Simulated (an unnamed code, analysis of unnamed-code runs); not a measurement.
**Preparing Li2O (Fm-3m) as a host crystal**

Aim: the runs on the perfect crystal Li2O (Fm-3m) that a defect calculation needs first.

Calculated with the unnamed code; plane-wave PAW DFT, PBE; single point of the host's primitive cell on a dense mesh, in the first sound run; inputs show where later runs differ.

Most raw output is cut from this account.

### 1. Set-up

It takes space group Fm-3m (No. 225, cubic). The conventional cell has a = 4.626 Å, b = 4.626 Å, c = 4.626 Å, α = 90.00°, β = 90.00°, γ = 90.00°. Nearest to Li lie 4 O at 2.00 Å. Nearest to O lie 8 Li at 2.00 Å. Farther neighbours and most contacts between anions are not listed.

### 2. Primitive cell on a dense mesh

A dense mesh gives the host's converged energy, against which the supercell's sampling is tested.

Contents of dense/input.yaml:

```yaml
crystal:
  lattice:
    - [0.0, 2.3128671702, 2.3128671702]
    - [2.3128671702, 0.0, 2.3128671702]
    - [2.3128671702, 2.3128671702, 0.0]
  atoms:
    - { symbol: Li, position: [0.75, 0.75, 0.75] }
    - { symbol: Li, position: [0.25, 0.25, 0.25] }
    - { symbol: O, position: [0.0, 0.0, 0.0] }
basis:
  ecutwfc: 420
  xc_grid: 2
hamiltonian:
  xc: pbe
kpoints:
  mp_grid: { grid: [10, 10, 10] }
scf:
  occupations: { method: fermi_dirac, width: 0.01 }
  max_iter: 80
```

Started as:

```bash
$ dft run input.yaml --threads 4 --pin off --max-ram 14131MiB --backend cpu --events-out ev --progress --plain --runs-dir out
```

Wall time 0.78 s (4 threads of Arm Neoverse V2, shared host); peak memory 0.25 GiB; 1.3 s of CPU time.

### 3. Self-consistent run

This step: plane-wave PAW DFT, PBE; single point of the defect-free supercell, a test of its k-points (unnamed code).

System of this step: Li2O (Fm-3m). The cell holds 135 atoms: 90 Li and 45 O. Its edges and angles: a = 9.813 Å, b = 9.813 Å, c = 16.354 Å, α = 60.0°, β = 60.0°, γ = 60.0°.

Contents of pristine.sampling/input.yaml:

```yaml
crystal:
  lattice:
    - [0.0, 6.9386015106, 6.9386015106]
    - [6.9386015106, 0.0, 6.9386015106]
    - [11.5643358511, 11.5643358511, 0.0]
  atoms:
    - { symbol: Li, position: [0.25, 0.25, 0.15] }
    - { symbol: Li, position: [0.0833333333, 0.0833333333, 0.05] }
    - { symbol: O, position: [0.0, 0.0, 0.0] }
    - { symbol: Li, position: [0.25, 0.25, 0.35] }
    - { symbol: Li, position: [0.0833333333, 0.0833333333, 0.25] }
    - { symbol: O, position: [0.0, 0.0, 0.2] }
    - { symbol: Li, position: [0.25, 0.25, 0.55] }
    - { symbol: Li, position: [0.0833333333, 0.0833333333, 0.45] }
    - { symbol: O, position: [0.0, 0.0, 0.4] }
    - { symbol: Li, position: [0.25, 0.25, 0.75] }
    - { symbol: Li, position: [0.0833333333, 0.0833333333, 0.65] }
    - { symbol: O, position: [0.0, 0.0, 0.6] }
    - { symbol: Li, position: [0.25, 0.25, 0.95] }
    - { symbol: Li, position: [0.0833333333, 0.0833333333, 0.85] }
    - { symbol: O, position: [0.0, 0.0, 0.8] }
    - { symbol: Li, position: [0.25, 0.5833333333, 0.15] }
    - { symbol: Li, position: [0.0833333333, 0.4166666667, 0.05] }
    - { symbol: O, position: [0.0, 0.3333333333, 0.0] }
    - { symbol: Li, position: [0.25, 0.5833333333, 0.35] }
    - { symbol: Li, position: [0.0833333333, 0.4166666667, 0.25] }
    - { symbol: O, position: [0.0, 0.3333333333, 0.2] }
    - { symbol: Li, position: [0.25, 0.5833333333, 0.55] }
    - { symbol: Li, position: [0.0833333333, 0.4166666667, 0.45] }
    - { symbol: O, position: [0.0, 0.3333333333, 0.4] }
    - { symbol: Li, position: [0.25, 0.5833333333, 0.75] }
    - { symbol: Li, position: [0.0833333333, 0.4166666667, 0.65] }
    - { symbol: O, position: [0.0, 0.3333333333, 0.6] }
    - { symbol: Li, position: [0.25, 0.5833333333, 0.95] }
    - { symbol: Li, position: [0.0833333333, 0.4166666667, 0.85] }
    - { symbol: O, position: [0.0, 0.3333333333, 0.8] }
[... 99 atom lines left out ...]
    - { symbol: Li, position: [0.9166666667, 0.9166666667, 0.75] }
    - { symbol: Li, position: [0.75, 0.75, 0.65] }
    - { symbol: O, position: [0.6666666667, 0.6666666667, 0.6] }
    - { symbol: Li, position: [0.9166666667, 0.9166666667, 0.95] }
    - { symbol: Li, position: [0.75, 0.75, 0.85] }
    - { symbol: O, position: [0.6666666667, 0.6666666667, 0.8] }
basis:
  ecutwfc: 420
  xc_grid: 2
hamiltonian:
  xc: pbe
kpoints:
  mp_grid: { grid: [1, 1, 1] }
scf:
  occupations: { method: fermi_dirac, width: 0.01 }
  max_iter: 80
```

Elapsed: 6.7 s, on 4 threads; peak memory 1.5 GiB.

This step gave:

- energy over dense mesh: 0.003914 eV/atom

### 4. Defect free supercell relaxed from its symmetric sites

This cell, the one that will hold the defects, is built from the relaxed host. Its coarser k-points can move the atoms a little, so it is relaxed from the symmetric sites, as the reference for the test of stability.

This step: plane-wave PAW DFT, PBE; relaxation of the defect-free supercell from its symmetric sites (unnamed code).

pristine.symmetric/input.yaml, as its differences from pristine.sampling/input.yaml of step 3:

```diff
@@ -53 +53,12 @@
   max_iter: 80
+output:
+  forces: true
+relax:
+  f_tol: 0.01
+  max_steps: 60
+  escape_saddle: false
+checkpoint:
+  write: "../pristine.symmetric.run"
+  compress: false
+  write_wavefunctions: false
+  write_every: 100000
```

It took 15 s on 4 threads; peak memory 1.6 GiB.

No atom moved by 0.005 Å in the relaxation.

### 5. Defect free supercell relaxed from displaced atoms

This step: plane-wave PAW DFT, PBE; relaxation of the defect-free supercell from random displacements, a test of the host's stability (unnamed code).

pristine.rattled/input.yaml, as its differences from pristine.symmetric/input.yaml of step 4:

```diff
@@ -57,6 +57,6 @@
   f_tol: 0.01
-  max_steps: 60
-  escape_saddle: false
+  max_steps: 120
+  random_displacement: { amplitude: 0.08, seed: 57 }
 checkpoint:
-  write: "../pristine.symmetric.run"
+  write: "../pristine.rattled.run"
   compress: false
```

Elapsed: 49 s, on 4 threads; peak memory 1.6 GiB; 3.1 min of CPU time.

Step by step:

| step | energy less that of the first step (eV) | largest force component (eV/Å) |
| --- | --- | --- |
| 1 | 0.0000 | 1.0531 |
| 2 | -1.7469 | 0.6114 |
| 3 | -2.8633 | 0.0165 |
| 4 | -2.8633 | 0.0165 |
| 5 | -2.8346 | 0.0475 |
| 6 | -2.8645 | 0.0066 |

Relaxation step 5 was tried and not accepted.

The relaxation ends 21 meV an atom lower than the displaced start, with a largest force component of 0.0066 eV/Å.

### 6. Summary of results

| Item | Value |
| --- | --- |
| supercell relaxed in its symmetry less the displaced and relaxed one | 0.001 eV |
| energy an atom at the zone centre alone less that on the dense mesh | 0.004 eV |

What this shows: Step 5: The energy fell by 2.864 eV from the randomly displaced start; the atoms end within 0.005 Å of the sites as typed, once the mean shift is taken out. The displaced cell ends within 0.01 eV of the symmetric one relaxed in its symmetry, so no lower structure shows in this supercell. All at zero temperature.

[Logs are printed without paths, hosts, clocks, repeated set-up lines and the standing remarks that a program may print on its own settings, such as how far it seeks lower states.]

[Hosts, paths, dates, database ids (printed as entryN), source tags and the programs' standing remarks are cut or masked in the printed files.]

[Runs of the host that timed out are not shown.]

[For some hosts the program warned that the k-mesh of the response run may be too coarse for force constants and the static dielectric constant; such warnings are not always shown.]
